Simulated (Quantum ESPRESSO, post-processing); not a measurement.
# Complex bands of SrTiO3 (cubic perovskite type) under compression and tension, part 2 of 2

Wanted: energy, gap and decay constants of SrTiO3 (cubic perovskite type) over a range of lattice constants.

Quantum ESPRESSO 7.5; plane-wave DFT, PBE, GBRV ultrasoft pseudopotentials.

So far. Step 6 (Self-consistent run, a = 3.822 Å): The run needed 12 iterations to bring the estimated error under 1e-09 Ry.

### Step 18. Ground state, a = 4.176 Å

The input, a8.scf.in:

```
&control
  prefix = 'a8.scf'
  outdir = './out'
  pseudo_dir = './pseudo'
  calculation = 'scf'
  tprnfor = .true.
/
&system
  ibrav = 0
  nat = 5
  ntyp = 3
  ecutwfc = 40
  ecutrho = 200
  occupations = 'fixed'
  nbnd = 24
/
&electrons
  conv_thr = 1e-09
  mixing_beta = 0.6
  electron_maxstep = 120
/
ATOMIC_SPECIES
  Sr  87.6200  sr_pbe_v1.uspp.F.UPF
  O   15.9990  o_pbe_v1.2.uspp.F.UPF
  Ti  47.8670  ti_pbe_v1.4.uspp.F.UPF
CELL_PARAMETERS angstrom
  4.17600000000000 0.00000000000000 0.00000000000000
  0.00000000000000 4.17600000000000 0.00000000000000
  0.00000000000000 0.00000000000000 4.17600000000000
ATOMIC_POSITIONS crystal
  Sr  0.000000000000 0.000000000000 0.000000000000
  O   0.500000000000 0.500000000000 0.000000000000
  Ti  0.500000000000 0.500000000000 0.500000000000
  O   0.500000000000 0.000000000000 0.500000000000
  O   0.000000000000 0.500000000000 0.500000000000
K_POINTS automatic
  6 6 6 0 0 0
```

Started as:

```console
> OMP_NUM_THREADS=1 mpirun -n 4 pw.x -nk 4 -in a8.scf.in > a8.scf.out
```

Wall time 9.2 s (4 MPI ranks of Intel Xeon at 2.70GHz, shared host); peak memory 0.34 GiB; 35 s of CPU time.

Numbers from this step:

```
free energy                          : -3904.1550 eV
valence top, on the run's zero       : 7.480 eV
conduction bottom, on the run's zero : 8.962 eV
gap by band count                    : 1.483 eV
```

### Step 19. Complex bands with pwcond.x, a = 4.176 Å

The input, a8.cbs.in:

```
&inputcond
  outdir = './out'
  prefixl = 'a8.scf'
  band_file = 'a8.cbs'
  ikind = 0
  ewind = 4.0
  epsproj = 1e-05
  nz1 = 7
  energy0 = 4.5
  denergy = -0.1
/
3
  0.00000000 0.00000000 1.00000000
  0.50000000 0.00000000 1.00000000
  0.50000000 0.50000000 1.00000000
56
```

Started as:

```console
> OMP_NUM_THREADS=1 mpirun -n 4 pwcond.x -in a8.cbs.in > a8.cbs.out
```

Run time: 3.9 min. Hardware: 4 MPI ranks; peak memory 0.33 GiB.

Read from the output:

| Quantity | Value |
| --- | --- |
| peak of the smallest κ at the zone centre | 0.233 Å⁻¹ |
| peak of the smallest κ at (1/2, 0) | 0.27 Å⁻¹ |
| peak of the smallest κ at (1/2, 1/2) | 0.313 Å⁻¹ |

K across = (0, 0) in the cell's reciprocal vectors; values within 0.0025 1/Å of each other count once, columns are sorted by size at each energy, a dash where no further value was kept. Im kz of the slowest decaying states against energy, zero at the highest filled level of the SCF mesh:

| energy (eV) | decay 1 (Å⁻¹) | decay 2 (Å⁻¹) | decay 3 (Å⁻¹) |
| --- | --- | --- | --- |
| -1.00 | 0.469 | 0.593 | 0.908 |
| -0.90 | 0.476 | 0.504 | 0.902 |
| -0.70 | 0.166 | 0.194 | 0.235 |
| -0.60 | 0.257 | 0.285 | 0.495 |
| -0.40 | 0.036 | 0.05 | 0.352 |
| -0.30 | 0.093 | 0.162 | 0.377 |
| -0.10 | 0.146 | 0.223 | 0.415 |
| 0.00 | 0.164 | 0.238 | 0.431 |
| 0.20 | 0.19 | 0.254 | 0.456 |
| 0.30 | 0.201 | 0.257 | 0.466 |
| 0.50 | 0.217 | 0.256 | 0.483 |
| 0.60 | 0.223 | 0.252 | 0.49 |
| 0.80 | 0.233 | 0.238 | 0.501 |
| 0.90 | 0.227 | 0.237 | 0.506 |
| 1.10 | 0.196 | 0.241 | 0.512 |
| 1.20 | 0.173 | 0.242 | 0.511 |
| 1.40 | 0.099 | 0.243 | 0.423 |
| 1.50 | 0.242 | 0.501 | 0.519 |
| 1.70 | 0.238 | 0.455 | 0.492 |
| 1.80 | 0.235 | 0.487 | 0.518 |
| 2.00 | 0.226 | 0.476 | 0.516 |
| 2.10 | 0.22 | 0.47 | 0.514 |
| 2.30 | 0.205 | 0.456 | 0.509 |
| 2.40 | 0.195 | 0.449 | 0.506 |
| 2.60 | 0.17 | 0.433 | 0.498 |
| 2.70 | 0.153 | 0.424 | 0.493 |
| 2.90 | 0.105 | 0.405 | 0.482 |
| 3.00 | 0.061 | 0.176 | 0.394 |
| 3.20 | 0.26 | 0.371 | 0.468 |
| 3.30 | 0.291 | 0.359 | 0.46 |
| 3.50 | 0.333 | 0.343 | 0.443 |
| 3.60 | 0.319 | 0.365 | 0.434 |
| 3.80 | 0.287 | 0.403 | 0.414 |
| 3.90 | 0.27 | 0.403 | 0.421 |
| 4.10 | 0.232 | 0.378 | 0.428 |
| 4.20 | 0.21 | 0.364 | 0.41 |
| 4.40 | 0.157 | 0.333 | 0.369 |
| 4.50 | 0.121 | 0.315 | 0.347 |

### Step 20. The series side by side

Energy, gap and decay by lattice constant:

| a (Å) | energy over the lowest (eV a cell) | gap on the mesh (eV) | slowest κ at mid-gap (1/Å) | at k across | peak of κ at the zone centre (1/Å) |
| --- | --- | --- | --- | --- | --- |
| 3.704 | 1.277 | 2.16 | 0.249 | the zone centre | 0.250 |
| 3.763 | 0.678 | 2.09 | 0.248 | the zone centre | 0.249 |
| 3.822 | 0.284 | 2.01 | 0.250 | the zone centre | 0.250 |
| 3.881 | 0.066 | 1.92 | 0.248 | the zone centre | 0.250 |
| 3.940 | 0.000 | 1.84 | 0.245 | the zone centre | 0.245 |
| 3.999 | 0.065 | 1.75 | 0.243 | the zone centre | 0.244 |
| 4.058 | 0.241 | 1.66 | 0.239 | the zone centre | 0.243 |
| 4.117 | 0.514 | 1.57 | 0.235 | the zone centre | 0.236 |
| 4.176 | 0.867 | 1.48 | 0.231 | the zone centre | 0.233 |

### Step 21. A check by hand

Through 10 Å of barrier T ∝ exp(−2κd) is exp(−20 × 0.249) = 0.0069 at a = 3.704 Å and exp(−20 × 0.231) = 0.0099 at 4.176 Å, interfaces aside.

### Step 22. Outcome

| Property | Result |
| --- | --- |
| lattice constant of least energy | 3.939 Å |
| at a = 3.704 Å: gap, slowest decay at mid-gap | 2.16 eV, 0.249 1/Å |
| at a = 3.763 Å: gap, slowest decay at mid-gap | 2.09 eV, 0.248 1/Å |
| at a = 3.822 Å: gap, slowest decay at mid-gap | 2.01 eV, 0.250 1/Å |
| at a = 3.881 Å: gap, slowest decay at mid-gap | 1.92 eV, 0.248 1/Å |
| at a = 3.940 Å: gap, slowest decay at mid-gap | 1.84 eV, 0.245 1/Å |
| at a = 3.999 Å: gap, slowest decay at mid-gap | 1.75 eV, 0.243 1/Å |
| at a = 4.058 Å: gap, slowest decay at mid-gap | 1.66 eV, 0.239 1/Å |
| at a = 4.117 Å: gap, slowest decay at mid-gap | 1.57 eV, 0.235 1/Å |
| at a = 4.176 Å: gap, slowest decay at mid-gap | 1.48 eV, 0.231 1/Å |

What this shows: At a = 3.940 Å, the point nearest the energy minimum, the gap is 1.84 eV and the slowest state decays with κ = 0.245 1/Å at mid-gap (PBE, GBRV ultrasoft). A third-order Birch-Murnaghan fit puts the least energy at a = 3.939 Å. As the lattice grows from 3.70 to 4.18 Å the gap falls (2.16 to 1.48 eV) and the slowest decay at mid-gap changes direction (0.249 to 0.231 1/Å). Of the three points across the current, the slowest decay belongs to the zone centre throughout. In a two-band model κ at mid-gap is 0.5123 √(m* E_g/4) with m* in electron masses; the values here ask for m* of 0.44 to 0.55, while κ/E_g runs from 0.115 to 0.156 1/(Å eV). κ at mid-gap is interpolated between grid points. Where the gap is indirect this mass is a fitting number, not a band mass. The cubic structure is imposed; its stability was not tested, and many such compounds tilt or take other structures. Only three points across the current were solved, and the gap is that of the SCF mesh. A semilocal gap is too small, and so are decay constants deep inside it. Spin-orbit coupling is left out; depending on the atoms that carry the levels of interest, it can split and shift them by tens to hundreds of meV.

[Logs are printed without paths, hosts, clocks, repeated set-up lines and the standing remarks that a program may print on its own settings, such as how far it seeks lower states.]

[Hosts, paths, dates, database ids (printed as entryN), source tags and the programs' standing remarks are cut or masked in the printed files.]

[Maps of the electrostatic potential energy from the unnamed code leave out the sawtooth potential of an applied field or a dipole correction, so their vacuum need not be flat; planar profiles and work functions include it.]
